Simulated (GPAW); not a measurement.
## Sc2C(OH)2 MXene monolayer: simulated STM images

Aim: Tersoff-Hamann images of Sc2C(OH)2 MXene monolayer at several biases.

Main program and level: GPAW 26.7.0; GPAW, PAW setups; layer in a repeated cell with vacuum, relaxation of atoms and in-plane cell, in the first sound run; inputs show where later runs differ.

### Step 1. The starting structure

The cell holds 7 atoms: 2 H, 2 O, 2 Sc and 1 C. Cell: a = 3.226 Å, b = 3.226 Å, c = 20.810 Å, α = 90.0°, β = 90.0°, γ = 120.0°. Vacuum lies along c.

### Step 2. Relaxing the atoms

Forces are removed first; all later runs use this geometry.

Input file run.py:

```python
import json
import numpy as np
from ase import Atoms
from ase.filters import FrechetCellFilter
from ase.optimize import BFGS
from gpaw import GPAW, PW

slab = Atoms(
    ['H', 'O', 'Sc', 'C', 'Sc', 'O', 'H'],
    positions=[
        [-0.00000, 1.86258, 7.00000],
        [-0.00000, 1.86258, 7.98000],
        [1.61304, 0.93129, 9.13191],
        [0.00000, 0.00000, 10.40484],
        [-0.00000, 1.86258, 11.67776],
        [1.61304, 0.93129, 12.82968],
        [1.61304, 0.93129, 13.80968]],
    cell=[[3.22608, 0.0, 0.0], [-1.61304, 2.79387, 0.0], [0.0, 0.0, 20.8097]],
    pbc=[True, True, True])

slab.calc = GPAW(mode=PW(600), xc='PBE', kpts={'size': (12, 12, 1), 'gamma': True},
                 occupations={'name': 'fermi-dirac', 'width': 0.05}, nbands='160%',
                 convergence={'density': 1e-05}, maxiter=200,
                 symmetry={'tolerance': 1e-3}, txt='slab.txt')
result = {}
# The in-plane cell is free; stress needs a cell that repeats along all three vectors
path = []
opt = BFGS(FrechetCellFilter(slab, mask=[1, 1, 0, 0, 0, 1]), maxstep=0.2)
opt.attach(lambda: path.append((slab.get_potential_energy(), slab.positions.tolist(), slab.get_forces().tolist())))
result['relaxed'] = bool(opt.run(fmax=0.02, steps=45))
result['path'] = path
result['cell'] = slab.cell.tolist()
print('in-plane lattice', slab.cell.cellpar().round(4)[[0, 1, 5]])
energy = slab.get_potential_energy()
fermi = slab.calc.get_fermi_level()
v = slab.calc.get_electrostatic_potential().mean((0, 1)) - fermi
n = slab.calc.get_pseudo_density().mean((0, 1))
L = slab.cell[2, 2]
z = np.arange(len(v)) * L / len(v)
low, high = slab.positions[:, 2].min(), slab.positions[:, 2].max()
below, above = np.interp([low - 4.8, high + 4.8], z, v)
slopes = [np.interp(x, z, np.gradient(v, z)) for x in (low - 4.8, high + 4.8)]
eps = np.array([[slab.calc.get_eigenvalues(k, s) for k in range(len(slab.calc.get_ibz_k_points()))]
                for s in range(slab.calc.get_number_of_spins())]) - fermi
top, bottom = eps[eps < 0].max(), eps[eps > 0].min()
dipole = slab.get_dipole_moment()[2]
print(f'energy {energy:.4f} eV, Fermi level {fermi:.4f} eV, dipole {dipole:.5f} e A')
print(f'potential 4.8 A off the faces, from the Fermi level: lower {below:.4f} eV, upper {above:.4f} eV')
print(f'slope of the potential there: lower {slopes[0]:.5f}, upper {slopes[1]:.5f} eV/A')
print(f'nearest levels on the mesh: {top:.4f} and {bottom:.4f} eV')
print('magnetic moment', round(slab.get_magnetic_moment(), 3))
result.update(energy=energy, fermi=fermi, dipole=dipole, below=below, above=above, slopes=slopes, edges=[top, bottom],
              z=z.tolist(), v=v.tolist(), n=n.tolist(), positions=slab.positions.tolist(),
              forces=slab.get_forces(apply_constraint=False).tolist(), moments=slab.get_magnetic_moments().tolist())
json.dump(result, open('result.json', 'w'))
```

The run is started by

```
> OMP_NUM_THREADS=1 OPENBLAS_NUM_THREADS=1 python run.py
```

The log of the run:

```text
Step          Energy          fmax
BFGS:    0      -46.016444        1.340351
BFGS:    1      -46.057709        0.792101
BFGS:    2      -46.082531        0.568561
BFGS:    3      -46.116370        0.442922
BFGS:    4      -46.130197        0.478117
BFGS:    5      -46.167220        0.287632
BFGS:    6      -46.175656        0.097953
BFGS:    7      -46.176199        0.012151
in-plane lattice [  3.2693   3.2693 120.    ]
energy -46.1760 eV, Fermi level 1.4465 eV, dipole -0.00032 e A
potential 4.8 A off the faces, from the Fermi level: lower 1.2985 eV, upper 1.2998 eV
slope of the potential there: lower -0.00133, upper 0.00071 eV/A
nearest levels on the mesh: -0.2079 and 0.1499 eV
magnetic moment 0.0
```

Run time: 14 min. Hardware: 1 thread of Intel Xeon Platinum 8259CL at 2.50GHz (Skylake/Cascade Lake), shared host; peak memory 0.43 GiB.

Numbers from this step:

```yaml
dipole_along_the_normal: -3.23e-4 e·Å
levels_nearest_the_fermi_level_on_the_mesh: -0.2079, 0.1499 eV from the Fermi level
```

The electrostatic potential energy of an electron (without an applied field's), less the Fermi level, planar mean oscillates, so the rows of the table below give means over windows of 0.5 Å about each position, cut where the curve ends. Its maxima inside the range that stand out by 2 % of the span (Å: eV): 7.20: 0.372, 8.32: -4.69, 9.97: -4.28, 10.84: -4.28, 12.49: -4.69, 13.61: 0.376. Its minima: 6.94: -0.587, 7.89: -8.85, 9.10: -14.6, 10.40: -8.88, 11.71: -14.6, 12.92: -8.85, 13.87: -0.583.

The electrostatic potential energy of an electron (without an applied field's), less the Fermi level, planar mean by z; means over each step:

```
z (Å)  electrostatic potential energy of an electron (without an applied field's), less the Fermi level, planar mean (eV)
  0.0                                                                                                                1.30
  0.5                                                                                                                1.30
  1.0                                                                                                                1.30
  1.5                                                                                                                1.30
  2.0                                                                                                                1.30
  2.5                                                                                                                1.30
  3.0                                                                                                                1.30
  3.5                                                                                                                1.29
  4.0                                                                                                                1.29
  4.5                                                                                                                1.29
  5.0                                                                                                                1.27
  5.5                                                                                                                1.23
  6.0                                                                                                                1.10
  6.5                                                                                                               0.498
  7.0                                                                                                              -0.188
  7.5                                                                                                               -2.16
  8.0                                                                                                               -7.40
  8.5                                                                                                               -6.26
  9.0                                                                                                               -13.1
  9.5                                                                                                               -9.65
 10.0                                                                                                               -5.18
 10.5                                                                                                               -7.46
 11.0                                                                                                               -5.43
 11.5                                                                                                               -12.5
 12.0                                                                                                               -10.7
 12.5                                                                                                               -5.58
 13.0                                                                                                               -6.82
 13.5                                                                                                              -0.312
 14.0                                                                                                              -0.206
 14.5                                                                                                               0.842
 15.0                                                                                                                1.18
 15.5                                                                                                                1.26
 16.0                                                                                                                1.28
 16.5                                                                                                                1.29
 17.0                                                                                                                1.30
 17.5                                                                                                                1.30
 18.0                                                                                                                1.30
 18.5                                                                                                                1.30
 19.0                                                                                                                1.30
 19.5                                                                                                                1.30
 20.0                                                                                                                1.30
 20.5                                                                                                                1.30
```

The pseudo valence density, planar mean oscillates, so the rows of the table below give means over windows of 1.21 Å about each position, cut where the curve ends. Its maxima inside the range that stand out by 2 % of the span (Å: e/Å³): 8.0: 0.812, 9.2: 1.21, 10.4: 0.474, 11.6: 1.21, 12.8: 0.812. Its minima: 8.5: 0.436, 9.9: 0.432, 10.9: 0.433, 12.3: 0.436.

The pseudo valence density, planar mean by z; means over each step:

```
z (Å)  pseudo valence density, planar mean (e/Å³)
 4.23                                      1.1e-4
 5.45                                     0.00233
 6.65                                      0.0934
 7.87                                       0.578
 9.07                                       0.835
10.29                                       0.460
11.50                                       0.825
12.71                                       0.612
13.91                                       0.160
15.12                                     0.00509
16.34                                      1.9e-4
17.54                                      2.3e-5
```

The relaxation lowered the energy of the cell by 0.162 eV (energies extrapolated to zero smearing; the optimiser's log prints free energies). The largest force left on a free atom is 0.012 eV/Å.

[end of part 1 of 2]

[Logs are printed without paths, hosts, clocks, repeated set-up lines and the standing remarks that a program may print on its own settings, such as how far it seeks lower states.]

[Hosts, paths, dates, database ids (printed as entryN), source tags and the programs' standing remarks are cut or masked in the printed files.]
